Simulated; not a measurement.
# Simulated STM of V monolayer on W(100), started ferromagnetic, part 2 of 2

Wanted: filled- and empty-state images of V monolayer on W(100), started ferromagnetic.

Plane-wave DFT, PBE, built-in PAW (the session's first sound run).

So far, work function, upper face (eV): step 2 (relaxation) 3.53.

## 3. Images and spectra (continued)

Table of spin polarisation of the vacuum states at 4 A by energy, zero at the Fermi level:

```
energy (eV)  mean over the cell  over the first top atom  over the second top atom  over V (atom 11)  over W (atom 9)
      -1.90               0.420                    0.398                     0.398             0.398            0.432
      -1.70               0.307                    0.364                     0.364             0.364            0.260
      -1.50               0.616                    0.619                     0.619             0.619            0.611
      -1.30               0.538                    0.531                     0.531             0.531            0.543
      -1.10               0.149                    0.125                     0.125             0.125            0.155
      -0.90               0.183                    0.230                     0.230             0.230            0.134
      -0.70              0.0957                   0.0875                    0.0875            0.0875           0.0901
      -0.50               0.787                    0.823                     0.823             0.823            0.751
      -0.30               0.830                    0.875                     0.875             0.875            0.785
      -0.10               0.578                    0.696                     0.696             0.696            0.468
      -0.05               0.633                    0.772                     0.772             0.772            0.508
       0.05               0.769                    0.850                     0.850             0.850            0.689
       0.10               0.513                    0.617                     0.617             0.617            0.410
       0.30               0.465                    0.497                     0.497             0.497            0.426
       0.50              -0.466                   -0.444                    -0.444            -0.444           -0.493
       0.70               0.192                    0.250                     0.250             0.250            0.131
       0.90             -0.0765                   0.0766                    0.0766            0.0766           -0.260
       1.10              -0.449                   -0.318                    -0.318            -0.318           -0.606
       1.30              -0.323                   -0.218                    -0.218            -0.218           -0.451
       1.50              -0.537                   -0.479                    -0.479            -0.479           -0.612
       1.70              -0.710                   -0.667                    -0.667            -0.667           -0.760
       1.90              -0.782                   -0.805                    -0.805            -0.805           -0.746
```

States from 0 to 1 eV. Planar mean of the window's density against height over the top atom:

```
height over the top atom (Å)  planar mean of the window's density (e/Å³)
                        1.50                                      0.0223
                        1.75                                      0.0159
                        2.00                                      0.0110
                        2.25                                     0.00750
                        2.50                                     0.00504
                        2.75                                     0.00335
                        3.00                                     0.00221
                        3.25                                     0.00145
                        3.50                                      9.4e-4
                        3.75                                      6.1e-4
                        4.00                                      3.9e-4
                        4.25                                      2.5e-4
                        4.50                                      1.6e-4
                        4.75                                      1.0e-4
                        5.00                                      6.3e-5
                        5.25                                      3.9e-5
                        5.50                                      2.5e-5
                        5.75                                      1.5e-5
                        6.00                                      9.6e-6
                        6.25                                      6.0e-6
                        6.50                                      3.7e-6
                        6.75                                      2.3e-6
                        7.00                                      1.4e-6
```

Projected DOS per atom over height of the atomic layer and energy from the Fermi level. Layers: W2 W2 W2 W2 W2 V2 from below.

Ten even steps from '0' (0.14 states/eV) to '9' (2.59 states/eV), each cell a mean:
```
255454
134333
234557
735438
733226
422128
311118
411116
811115
921219
310114
212334
434565
444364
544252
455452
355663
022341
232210
554420
012320
023320
```
Columns: height of the atomic layer (Å) from 8.5 to 16.3 (not evenly spaced); rows upwards: energy from the Fermi level (eV) from -4.97 to 3.08.

Site moment by atom:

```
atom  site moment (μB)
  W1             -0.02
  W2             -0.02
  W3              0.00
  W4              0.00
  W5              0.03
  W6              0.03
  W7              0.03
  W8              0.03
  W9             -0.15
 W10             -0.15
 V11              1.26
 V12              1.26
```

Spin density in the ca plane at fractional y = 0.000, with atoms of W and V within 0.2 Å of it.

Ten even steps from '0' (0.0 e/Å³) to '9' (1.4 e/Å³), each cell a mean:
```
00000000000000000000001574100000000000000000
00000000000000000000001221000000000000000000
00000000000000000000000000000000000000000000
00000000000000000000000000000000000000000000
00000000000000000000000000000000000000000000
00000000000000000000000000000000000000000000
00000000000000000000000000000000000000000000
00000000000000000000000000000000000000000000
00000000000000000000000000000000000000000000
00000000000000000000000111000000000000000000
00000000000000000000001343100000000000000000
00000000000000000000001695100000000000000000
```
Columns run along c (16.0 Å, from fractional 0.31 to 0.95 of the cell), rows up along a (4.5 Å). Atoms in or near the plane, at fractional coordinates: W at (0.34, 0.50), W at (0.41, 0.00), W at (0.47, 0.50), W at (0.53, 0.00), W at (0.60, 0.50), V at (0.65, 0.00).

Band density in the ca plane at fractional y = 0.000, with atoms of W and V within 0.2 Å of it.

Ten steps, logarithmic in the rise over the least value, from '0' (0.00 Å⁻³) to '9' (0.12 Å⁻³), each cell a mean:
```
00111233320112333321125898421000000000000000
12233333321122344321124666421000000000000000
33444322112233332211123333321000000000000000
45665421123443322122233333221000000000000000
56666421134444321124333332211000000000000000
46666421234344321024332232211000000000000000
56666421134444321124332332211000000000000000
46666421124443321123333332211000000000000000
34555321123333322111223333221000000000000000
22333332212222333211124454321000000000000000
11122333321112344321125787421000000000000000
00011233310011333211125998421000000000000000
```
Columns run along c (16.0 Å, from fractional 0.31 to 0.95 of the cell), rows up along a (4.5 Å). Atoms in or near the plane, at fractional coordinates: W at (0.34, 0.50), W at (0.41, 0.00), W at (0.47, 0.50), W at (0.53, 0.00), W at (0.60, 0.50), V at (0.65, 0.00).

Band density in the ca plane at fractional y = 0.000, with atoms of W and V within 0.2 Å of it.

Ten steps, logarithmic in the rise over the least value, from '0' (0.0 Å⁻³) to '9' (1.0 Å⁻³), each cell a mean:
```
11112333421112333321125898521000000000000000
22223333321122334311124666421000000000000000
33444332212222232211123443321000000000000000
45565421113333221112233322211000000000000000
46666421123433211123333222110000000000000000
45555421133333211023332221110000000000000000
46666421133333211123332222110000000000000000
46666421123433221123333222111000000000000000
34454421112332222111223333211000000000000000
22333332221222333211124555321000000000000000
11122333421112334321125787421000000000000000
11111233311112233321125998421000000000000000
```
Columns run along c (16.0 Å, from fractional 0.31 to 0.95 of the cell), rows up along a (4.5 Å). Atoms in or near the plane, at fractional coordinates: W at (0.34, 0.50), W at (0.41, 0.00), W at (0.47, 0.50), W at (0.53, 0.00), W at (0.60, 0.50), V at (0.65, 0.00).

By hand: a state at energy E under a flat barrier decays with κ = 0.512 √(barrier in eV) Å⁻¹. For the window at +0.1 V the mean barrier is 3.52 − (+0.05) = 3.47 eV, so κ = 0.95 Å⁻¹ for states at the zone centre; the fit gives 0.91 Å⁻¹. It is smaller, as where the barrier has not reached its full height so near the surface.

Over the biases and setpoints the corrugation runs from 0.011 to 0.22 Å.

## 4. A changed input

A run with a changed input: it repeats the earlier run that gave the images with kpoints.mp_grid.grid from [14, 14, 1] to [4, 4, 1]; its output block differs too.

input.yaml reads:

```yaml
crystal:
  lattice:
    - [4.4689148571, 0.0, 0.0]
    - [0.0, 4.4689148571, 0.0]
    - [0.0, 0.0, 24.8473333333]
  atoms:
    - { symbol: W, position: [0.0, 0.5, 0.3420890236] }
    - { symbol: W, position: [0.5, 0.0, 0.3420890236] }
    - { symbol: W, position: [0.0, 0.0, 0.4056773363] }
    - { symbol: W, position: [0.5, 0.5, 0.4056773363] }
    - { symbol: W, position: [0.0, 0.5, 0.4699371355] }
    - { symbol: W, position: [0.5, 0.0, 0.4699371355] }
    - { symbol: W, position: [0.0, 0.0, 0.5342344074] }
    - { symbol: W, position: [0.5, 0.5, 0.5342344074] }
    - { symbol: W, position: [0.0, 0.5, 0.5992119059] }
    - { symbol: W, position: [0.5, 0.0, 0.5992119059] }
    - { symbol: V, position: [0.0, 0.0, 0.6547651282], spin: 3.0 }
    - { symbol: V, position: [0.5, 0.5, 0.6547651282], spin: 3.0 }
magnetization:
  spin_polarized: true
kpoints:
  mp_grid: { grid: [4, 4, 1] }
hamiltonian:
  xc: pbe
scf:
  occupations: { method: fermi_dirac, width: 0.05 }
  convergence: { dr2_threshold: 1.0e-09 }
  n_extra_bands: 25
efield:
  axis: 3
  dipole_correction: true
  ramp_position: 0.97
  ramp_width: 0.06
output:
  band_densities: [{ e_range: [-0.5, 0] }, { e_range: [0, 0.5] }]
  write_potential: true
  write_density: true
  volumetric_format: npy
```

Launch:

```bash
$ dft run input.yaml --threads 4 --pin off --max-ram 6144MiB --backend cpu --events-out ev --progress --plain --runs-dir out
```

Wall time 41 s (4 threads of Arm Neoverse V1, shared host); peak memory 1.6 GiB; 2.6 min of CPU time.

```
                                                   quantity  this run  earlier run  difference
                             work function, upper face (eV)     3.536        3.515       0.021
                             work function, lower face (eV)     4.386        4.245        0.14
                              dipole along the normal (e·Å)   0.09377      0.08059       0.013
                                          total moment (μB)     2.612        2.655      -0.043
                             decay constant at -0.5 V (Å⁻¹)    0.9575       0.9639     -0.0064
               corrugation at -0.5 V, setpoint from 3 Å (Å)   0.02770      0.03679     -0.0091
corrugation at -0.5 V, setpoint from 3 Å, polarised tip (Å)   0.04337      0.03579      0.0076
                             decay constant at +0.5 V (Å⁻¹)    0.8782       0.8700      0.0083
               corrugation at +0.5 V, setpoint from 3 Å (Å)   0.06884       0.1019      -0.033
```

What moves beyond 0.01 in its unit (for the dipole 0.5 % and 5e-5 e·Å, for corrugations under 0.1 Å a tenth of their size): dipole along the normal (+0.0132 e·Å), work function, lower face (+0.141 eV), corrugation at +0.5 V, setpoint from 3 Å (-0.0331 Å), corrugation at -0.5 V, setpoint from 3 Å (-0.00909 Å) and total moment (-0.0426 μB), among others.

The change shows in the results, which are not taken further.

## 5. Results

```json
{
 "work function": "3.52 eV",
 "filled states, sample bias -0.1 V, setpoint the mean density at 3 Å": "corrugation 0.16 Å, highest over W",
 "filled states, sample bias -0.1 V, setpoint the mean density at 4.5 Å": "corrugation 0.061 Å, highest over W",
 "filled states, sample bias -0.5 V, setpoint the mean density at 3 Å": "corrugation 0.037 Å, highest 1.6 Å off the nearest upper atom (V)",
 "filled states, sample bias -0.5 V, setpoint the mean density at 4.5 Å": "corrugation 0.028 Å, highest over W",
 "filled states, sample bias -1 V, setpoint the mean density at 3 Å": "corrugation 0.089 Å, highest over W",
 "filled states, sample bias -1 V, setpoint the mean density at 4.5 Å": "corrugation 0.044 Å, highest over W",
 "empty states, sample bias +0.1 V, setpoint the mean density at 3 Å": "corrugation 0.060 Å, highest 1.6 Å off the nearest upper atom (V)",
 "empty states, sample bias +0.1 V, setpoint the mean density at 4.5 Å": "corrugation 0.030 Å, highest over W",
 "empty states, sample bias +0.5 V, setpoint the mean density at 3 Å": "corrugation 0.10 Å, highest over V",
 "empty states, sample bias +0.5 V, setpoint the mean density at 4.5 Å": "corrugation 0.011 Å, highest over V",
 "empty states, sample bias +1 V, setpoint the mean density at 3 Å": "corrugation 0.22 Å, highest over V",
 "empty states, sample bias +1 V, setpoint the mean density at 4.5 Å": "corrugation 0.045 Å, highest over V"
}
```

In words: The bright spots lie over W or, by bias and height, over a site between the upper atoms in the filled states and over a site between the upper atoms or, by bias and height, over W or, by bias and height, over V in the empty states, with corrugations from 0.011 to 0.22 Å. Between 3 and 5 Å the density falls as exp(−2κz) with κ from 0.87 to 1.00 Å⁻¹, so the current drops by a factor of 5.7 to 7.4 per ångström. A spin-polarised tip changes the corrugation; over all biases run the largest change is from 0.16 to 0.084 Å. Windows of 0.1 eV or less hold few states of the mesh, so their images are sensitive to sampling. The Tersoff-Hamann model takes an s-wave tip and leaves out forces between tip and sample. The in-plane cell was held at the value typed in, not relaxed. The magnetic order is the one reached from the typed start; other orders were not compared. Spin-orbit coupling is left out, which matters for the bands of elements this heavy.

[Logs are printed without paths, hosts, clocks, repeated set-up lines and the standing remarks that a program may print on its own settings, such as how far it seeks lower states.]

[Hosts, paths, dates, database ids (printed as entryN), source tags and the programs' standing remarks are cut or masked in the printed files.]
